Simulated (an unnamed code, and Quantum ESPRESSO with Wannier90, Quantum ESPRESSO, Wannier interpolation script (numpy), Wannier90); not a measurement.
## free-standing square Cr monolayer, spacing 3.072 A: Hall conductivities by two programs

Aim: run one cell of free-standing square Cr monolayer, spacing 3.072 A through two programs and see how far the Hall conductivities agree.

Program: unnamed code, and Quantum ESPRESSO with Wannier90. Level of theory: PBE, plane waves, spinors with spin–orbit coupling; Wannier interpolation. Results are calculated unless marked as measured.

Most raw output is cut from this account.

### 1. The starting structure

The cell holds 1 atom: 1 Cr. Its edges and angles: a = 3.072 Å, b = 3.072 Å, c = 14.000 Å, α = 90.0°, β = 90.0°, γ = 90.0°. model lattice. Vacuum lies along c.

 

### 2. SCF on spinors, the unnamed code

Without spin–orbit coupling the anomalous Hall conductivity of a collinear magnet vanishes, so the run uses two-component states. It also sets the energy scale for the windows of the Wannier step. With the coupling on, the direction of the moments lowers the symmetry and decides which components may be finite. A path through the zone is solved too, as a test for the model.

Starting order: parallel moments, majority spin along (0.00, 0.00, 1.00).

Contents of input.yaml:

```yaml
crystal:
  lattice:
    - [3.072, 0.0, 0.0]
    - [0.0, 3.072, 0.0]
    - [0.0, 0.0, 14.0]
  atoms:
    - { symbol: Cr, position: [0.0, 0.0, 0.5], spin: 2.5, spin_axis: [0.0, 0.0, 1.0] }
kpoints:
  mp_grid: { grid: [7, 7, 1] }
  band_path:
    path: [[0.0, 0.0, 0.0], [0.0, 0.5, 0.0], [0.5, 0.5, 0.0], [0.0, 0.0, 0.0]]
    npoints: 15
scf:
  occupations: { method: fermi_dirac, width: 0.05 }
  n_extra_bands: 14
  max_iter: 120
hamiltonian:
  xc: pbe
  pseudopotentials: { kind: nc_fr }
magnetization:
  noncollinear: true
  spin_orbit: true
basis:
  ecutwfc: 1020.0
  xc_grid: 2
output:
  write_bands: true
  eigenvalues: true
checkpoint:
  write: ck
```

The run is started by

```sh
$ dft run input.yaml --threads 2 --pin off --max-ram 6144MiB --backend cpu --events-out ev --progress --plain --runs-dir out
```

It took 96 s on 2 threads of Arm Neoverse N1, shared host; peak memory 0.98 GiB.

Numbers from this step:

```
Fermi energy  : -1.545 eV
magnetization : 5.067 μB
```

The run ends ferromagnetic, in the typed pattern.

The cutoff lies under the one recommended for these potentials, to save time; total energies need not be converged at it.

### 3. Overlaps and projections

Hall sums need up to millions of k-points, far too many to solve directly. Wannier functions carry the Hamiltonian from a coarse mesh to any point. States in the frozen window are kept exactly on the mesh, and the wide outer window gives the s and p orbitals states to project on.

Trial orbitals: Cr 4s, Cr 4p and Cr 3d (18 spinor functions). The windows are counted from the Fermi energy of the run before: outer to 38.0 eV above it, frozen to 3.0 eV.

input.yaml, the sections that differ from step 2:

```yaml
kpoints:
  mp_grid: { grid: [7, 7, 1] }
checkpoint:
  read: ck
  post_process_only: true
output:
  wannier:
    kmesh: [5, 5, 1]
    projections:
      - { species: Cr, l: s, shell: 4 }
      - { species: Cr, l: p, shell: 4 }
      - { species: Cr, l: d, shell: 3 }
    seedname: w
    disentanglement: { window: [-5.98, 36.46], frozen_window: [-5.98, 1.46] }
# crystal, scf, hamiltonian, magnetization, basis: as in step 2
```

It took 12 min on 2 threads; peak memory 2.6 GiB.

The run warns that some states missed the solver's threshold; the test on the path below shows whether that reached the model.

The run wrote the overlaps, projections and energies for the next step.

### 4. Interpolation on dense meshes

The Berry curvature peaks sharply where spin–orbit coupling splits states near the Fermi energy, so the sum is repeated on finer meshes, and a temperature smooths the occupation step.

A script picks the subspace from the projections, lowers the spread by a short descent, and takes spin and orbital operators from the orthonormalised projections. Pairs of states closer than 0.02 eV are damped in the spin and orbital sums (the key broadening serves the optics alone). Meshes are rounded to multiples of the Wannier mesh, and the results are averaged over the point group, which imposes its zeros and equalities. The tops of the windows are set anew from the energies on the Wannier mesh. The cell holds 14.0 Å along the normal, vacuum included. Logs give S/cm of that cell; tables and results give the sheet's conductance, and components with a current or field along the normal have no meaning. The axis is that of the majority spin, which the programs print as a positive magnetization.

Contents of berry.in:

```
seed = w
model = projections
fermi_energy = -1.54496
temperature = 300
threads = 2
electrons = 6
moments = -0.000 -0.000 3.878
meshes = 55 55 1  115 115 1  170 170 1
reduce_mesh = true
outer_window = -5.98 36.28
frozen_window = -5.98 1.46
subspace_iterations = 15
spread_steps = 150
start = atomic
broadening = 0.1
plane = -0.5 -0.5 -0.0  1 0 0  0 1 0
plane_points = 61
node_window = 0.2
node_mesh = 14
tight_binding_limit = true
bands_file = bands.tsv
path = 0 0 0  0 0.5 0  0.5 0.5 0  0 0 0
check_window = 1.5
```

The run is started by

```sh
$ python berry.py berry.in
```

It took 17 s on 2 threads; peak memory 0.37 GiB; 22 s of CPU time.

Counting electrons on the dense mesh moves the Fermi energy by -160 meV from the typed one; the mesh and smearing of the self-consistent run and the miss of the model all enter. All sums of the script use the moved value.

The model follows the run's bands within 1.5 eV of the Fermi energy to 34 meV r.m.s. and 239 meV at worst, inside the 50 and 400 meV that were set as limits.

On the meshes from coarse to fine the Hall conductance at 300 K reads -0.083, -0.083 and -0.083 e²/h. The value is small.

On the meshes from coarse to fine the spin Hall component z:xy at 300 K reads 0.041, 0.041 and 0.041 (hbar/e) e²/h. The value is small.

T = 300 K, mesh [170, 170, 1]. Anomalous Hall conductivity, xy against shift of the Fermi energy, zero at the neutral filling:

shift of the Fermi energy (eV), anomalous Hall conductivity, xy (e²/h) and a bar from the least value:
```
    -1.50       0.29 ################
    -1.40       0.91 #######################
    -1.35       1.41 ##############################
    -1.25       0.63 ####################
    -1.20       0.36 ################
    -1.10       0.54 ###################
    -1.00       0.40 #################
    -0.95       0.21 ##############
    -0.85       0.05 ############
    -0.75       0.02 ############
    -0.70       0.07 #############
    -0.60      -0.51 #####
    -0.55      -0.90 
    -0.45      -0.61 ####
    -0.35      -0.68 ###
    -0.30      -0.65 ###
    -0.20      -0.19 #########
    -0.10      -0.10 ##########
    -0.05      -0.09 ###########
     0.00      -0.08 ###########
     0.05      -0.08 ###########
     0.10      -0.07 ###########
     0.20      -0.06 ###########
     0.30      -0.05 ###########
     0.35      -0.05 ###########
     0.45      -0.04 ###########
     0.55      -0.04 ###########
     0.60      -0.04 ###########
     0.70      -0.04 ###########
     0.75      -0.04 ###########
     0.85      -0.04 ###########
     0.95      -0.04 ###########
     1.00      -0.04 ###########
     1.10      -0.04 ###########
     1.20      -0.04 ###########
     1.25      -0.05 ###########
     1.35      -0.17 #########
     1.40      -0.28 ########
     1.50      -0.07 ###########
```

T = 300 K, mesh [170, 170, 1]. Spin Hall conductivity, z:xy against shift of the Fermi energy, zero at the neutral filling:

```
shift of the Fermi energy (eV)  spin Hall conductivity, z:xy ((hbar/e) e²/h)
                         -1.50                                        -0.145
                         -1.35                                        -0.665
                         -1.20                                        -0.176
                         -1.05                                        -0.265
                         -0.95                                        -0.094
                         -0.80                                        -0.007
                         -0.65                                          0.04
                         -0.50                                         0.381
                         -0.35                                         0.285
                         -0.20                                         0.068
                         -0.05                                         0.045
                          0.00                                         0.041
                          0.05                                         0.037
                          0.20                                         0.028
                          0.35                                         0.021
                          0.50                                         0.018
                          0.65                                         0.016
                          0.80                                         0.013
                          0.95                                          0.01
                          1.05                                         0.007
                          1.20                                         0.002
                          1.35                                        -0.036
                          1.50                                        -0.014
```

### 5. Self-consistent run, Quantum ESPRESSO

The second program starts from the same cell and the same pattern of moments (typed as fractions of the valence charge, somewhat larger).

Starting order: parallel moments, majority spin along (0.00, 0.00, 1.00).

Contents of scf.in:

```
&control
  calculation = 'scf', prefix = 'w', outdir = './tmp', pseudo_dir = './pseudo'
/
&system
  ibrav = 0, nat = 1, ntyp = 1
  ecutwfc = 80
  occupations = 'smearing', smearing = 'mv', degauss = 0.009996
  nbnd = 29
  noncolin = .true., lspinorb = .true.
  starting_magnetization(1) = 0.268, angle1(1) = 0.0000, angle2(1) = 0.0000
/
&electrons
  conv_thr = 1e-09, mixing_beta = 0.4, mixing_mode = 'local-TF', electron_maxstep = 100
/
CELL_PARAMETERS angstrom
 3.07200000 0.00000000 0.00000000
 0.00000000 3.07200000 0.00000000
 0.00000000 0.00000000 14.00000000
ATOMIC_SPECIES
 Cr 1.0 Cr.upf
ATOMIC_POSITIONS crystal
 Cr 0.00000000 0.00000000 0.50000000
K_POINTS automatic
 7 7 1 0 0 0
```

The run is started by

```sh
$ OMP_NUM_THREADS=1 mpirun -n 2 pw.x -nk 2 -in scf.in > scf.out
```

This step gave:

| Item | Value |
| --- | --- |
| Fermi energy | -1.523 eV |
| magnetization | 0, 0, 5.07 μB |
| absolute magnetization | 5.07 μB |

The run ends ferromagnetic, in the typed pattern.

### 6. States on the Wannier mesh

This interface needs every point of a uniform mesh, without symmetry, and many empty states for the outer window.

Contents of nscf.in:

```
&control
  calculation = 'nscf', prefix = 'w', outdir = './tmp', pseudo_dir = './pseudo', verbosity = 'low'
/
&system
  ibrav = 0, nat = 1, ntyp = 1
  ecutwfc = 80
  occupations = 'smearing', smearing = 'mv', degauss = 0.009996
  nbnd = 89
  noncolin = .true., lspinorb = .true.
  starting_magnetization(1) = 0.268, angle1(1) = 0.0000, angle2(1) = 0.0000
  nosym = .true., noinv = .true.
/
&electrons
  conv_thr = 1e-09, mixing_beta = 0.4, mixing_mode = 'local-TF', electron_maxstep = 100, diago_full_acc = .true.
/
CELL_PARAMETERS angstrom
 3.07200000 0.00000000 0.00000000
 0.00000000 3.07200000 0.00000000
 0.00000000 0.00000000 14.00000000
ATOMIC_SPECIES
 Cr 1.0 Cr.upf
ATOMIC_POSITIONS crystal
 Cr 0.00000000 0.00000000 0.50000000
K_POINTS crystal
25
 0.0000000000 0.0000000000 0.0000000000 0.04000000
 0.0000000000 0.2000000000 0.0000000000 0.04000000
 0.0000000000 0.4000000000 0.0000000000 0.04000000
 ... (the rest of the uniform mesh)
```

The run is started by

```sh
$ OMP_NUM_THREADS=1 mpirun -n 2 pw.x -nk 2 -in nscf.in > nscf.out
```

### 7. Overlaps, projections and spin matrices

Overlaps between neighbouring points give spreads and the position operator; the spin matrices serve the spin current.

Contents of pw2wan.in:

```
&inputpp
  outdir = './tmp', prefix = 'w', seedname = 'w'
  write_mmn = .true., write_amn = .true., write_spn = .true., spn_formatted = .true.
/
```

The run is started by

```sh
$ OMP_NUM_THREADS=1 mpirun -n 2 pw2wannier90.x -in pw2wan.in > pw2wannier90.out
```

### 8. Wannier90

The subspace is chosen for smoothness across the zone with the frozen states kept; with no localisation steps the functions are the projections of the trial orbitals on that subspace.

Contents of w.win:

```
num_wann = 18
num_bands = 81
exclude_bands = 1-8
dis_win_max = 22.67
dis_froz_max = 1.48
dis_num_iter = 100
dis_conv_tol = 1e-7
dis_mix_ratio = 0.8
num_iter = 0
conv_tol = 1e-6
conv_window = 4
num_print_cycles = 50
guiding_centres = true
spinors = true
spn_formatted = true
write_u_matrices = true
begin projections
f=0.000000,0.000000,0.500000:s;p;d
end projections
begin unit_cell_cart
ang
 3.07200000 0.00000000 0.00000000
 0.00000000 3.07200000 0.00000000
 0.00000000 0.00000000 14.00000000
end unit_cell_cart
begin atoms_frac
Cr 0.00000000 0.00000000 0.50000000
end atoms_frac
mp_grid = 5 5 1
begin kpoints
 0.0000000000 0.0000000000 0.0000000000
 0.0000000000 0.2000000000 0.0000000000
 0.0000000000 0.4000000000 0.0000000000
 ... (the rest of the uniform mesh)
end kpoints
```

The run is started by

```sh
$ OMP_NUM_THREADS=1 mpirun -n 2 wannier90.x w > wannier90.out
```

Numbers from this step:

```
gauge-invariant spread : 18.91 Å²
diagonal spread        : 1.38e-5 Å²
off-diagonal spread    : 12.50 Å²
total spread           : 31.42 Å²
```

Interpolated by postw90 (geninterp) along a path through the zone, the model misses the run's bands near the Fermi energy by 26 meV r.m.s. (190 meV at most).

### 9. Berry-phase sums

The same sums are made on Wannier90's model.

A script takes Wannier90's subspace and gauge as they are, with no iterations of its own, and reads the exact spin matrices. Pairs of states closer than 0.02 eV are damped in the spin and orbital sums (the key broadening serves the optics alone). Meshes are rounded to multiples of the Wannier mesh, and the results are averaged over the point group, which imposes its zeros and equalities. The key l_leaves_out drops the listed p shells from the orbital operator. The cell holds 14.0 Å along the normal, vacuum included. Logs give S/cm of that cell; tables and results give the sheet's conductance, and components with a current or field along the normal have no meaning. The axis is that of the majority spin, which the programs print as a positive magnetization.

Contents of berry.in:

```
seed = w
model = wannier90
reduce_mesh = true
fermi_energy = -1.52325
temperature = 300
threads = 2
electrons = 6
moments = 0.000 0.000 4.407
meshes = 55 55 1  115 115 1  170 170 1
outer_window = -6.03 22.67
frozen_window = -6.03 1.48
l_leaves_out = 2  # p shells of the metals
broadening = 0.2
plane = -0.5 -0.5 -0.0  1 0 0  0 1 0
plane_points = 61
node_window = 0.2
node_mesh = 14
```

The run is started by

```sh
$ python berry.py berry.in
```

The job ended after 8.1 s (2 threads; peak memory 0.13 GiB).

Counting electrons on the dense mesh moves the Fermi energy by -188 meV from the typed one; the mesh and smearing of the self-consistent run and the miss of the model all enter. All sums of the script use the moved value.

The model follows the run's bands within 1.5 eV of the Fermi energy to 26 meV r.m.s. and 190 meV at worst, inside the 50 and 400 meV that were set as limits.

On the meshes from coarse to fine the Hall conductance at 300 K reads -0.084, -0.083 and -0.083 e²/h. The value is small.

On the meshes from coarse to fine the spin Hall component z:xy at 300 K reads 0.040, 0.040 and 0.040 (hbar/e) e²/h. The value is small.

### 10. The two chains compared

Potentials: norm-conserving in the unnamed code, norm-conserving in Quantum ESPRESSO (the same PseudoDojo files). Cutoffs 1020 and 1088.5 eV, self-consistent meshes 7×7×1 and 7×7×1, smearing 0.05 and 0.136 eV.

```
                                              quantity  unnamed  Quantum ESPRESSO
                          Hall conductivity, xy (e²/h)   -0.083            -0.083
                        Nernst conductivity, xy (nA/K)   -0.047             -0.05
                spin Hall conductivity ((hbar/e) e²/h)    0.041              0.04
miss along the path near the Fermi energy, r.m.s. (eV)  0.03412            0.0262
```

The runs together. Table of anomalous Hall conductivity by shift of the Fermi energy, zero at the neutral filling:

```
shift of the Fermi energy (eV)  unnamed (e²/h)  Quantum ESPRESSO (e²/h)
                         -1.50          0.293                    0.267
                         -1.40          0.908                    0.758
                         -1.35           1.41                     1.28
                         -1.25          0.632                    0.723
                         -1.20          0.365                    0.405
                         -1.10          0.536                    0.478
                         -1.00          0.404                    0.414
                         -0.95          0.215                    0.233
                         -0.85           0.05                    0.061
                         -0.75          0.021                    0.018
                         -0.70          0.074                    0.056
                         -0.60         -0.512                    -0.39
                         -0.55         -0.901                    -0.85
                         -0.45         -0.607                   -0.615
                         -0.35         -0.683                   -0.666
                         -0.30         -0.648                   -0.688
                         -0.20         -0.193                   -0.228
                         -0.10         -0.104                   -0.107
                         -0.05         -0.092                   -0.093
                          0.00         -0.083                   -0.083
                          0.05         -0.076                   -0.076
                          0.10         -0.069                   -0.069
                          0.20         -0.059                   -0.056
                          0.30          -0.05                   -0.048
                          0.35         -0.046                   -0.046
                          0.45         -0.042                   -0.043
                          0.55          -0.04                   -0.042
                          0.60          -0.04                   -0.041
                          0.70         -0.038                   -0.039
                          0.75         -0.038                   -0.039
                          0.85         -0.036                   -0.037
                          0.95         -0.036                   -0.036
                          1.00         -0.037                   -0.036
                          1.10         -0.039                   -0.036
                          1.20         -0.043                   -0.039
                          1.25         -0.051                   -0.042
                          1.35         -0.171                   -0.065
                          1.40         -0.277                   -0.128
                          1.50         -0.073                   -0.269
```

### 11. Outcome

```
Hall conductivity, xy, unnamed           : -0.083 e²/h
Hall conductivity, xy, Quantum ESPRESSO  : -0.083 e²/h
spin Hall conductivity, unnamed          : 0.041 (hbar/e) e²/h
spin Hall conductivity, Quantum ESPRESSO : 0.04 (hbar/e) e²/h
```

**Reading.** The Hall conductivities, -0.083 and -0.083, differ by 0 % of the larger. At the Fermi energy the spin Hall values are small in both programs, 0.041 and 0.04. A shift of the Fermi energy by ±0.1 eV moves the largest component of the unnamed-code model between -0.104 and -0.069 e²/h. Over the scan the two curves (xy) lie furthest apart at a shift of 1.50 eV (-0.073 against -0.269), which is 14 % of the larger curve's peak. Both models are summed by one script on like meshes, so this tests the states and the Wannier functions, not the sum. The spin operators differ too: projected for the unnamed code, exact for Quantum ESPRESSO. The self-consistent runs give net moments of 5.07 and 5.07 μB a cell. In the results only the spin Hall component with the spin along the moments is given; where spin–orbit splittings are small, it also hangs on the damping of close pairs (0.02 eV here). Only the intrinsic part is computed; wherever there are carriers, scattering adds side-jump and skew parts of either sign. The typed magnetic state was kept; it was not shown to be the lowest, and a real sample may order otherwise. The atoms were not relaxed.

[Logs and program files are shortened in this print: banners, set-up blocks, solver, clock and traceback lines can be left out without a mark of their own.]

[Logs are printed without paths, hosts, clocks, repeated set-up lines and the standing remarks that a program may print on its own settings, such as how far it seeks lower states.]

[Hosts, paths, dates, database ids (printed as entryN), source tags and the programs' standing remarks are cut or masked in the printed files.]

[Where a cell is said to come from a database of computed structures, the database is the Materials Project.]

[Lattice constants of own cells that a recipe calls measured were typed without a cited source.]

[This study's Quantum ESPRESSO runs used version 7.5.]
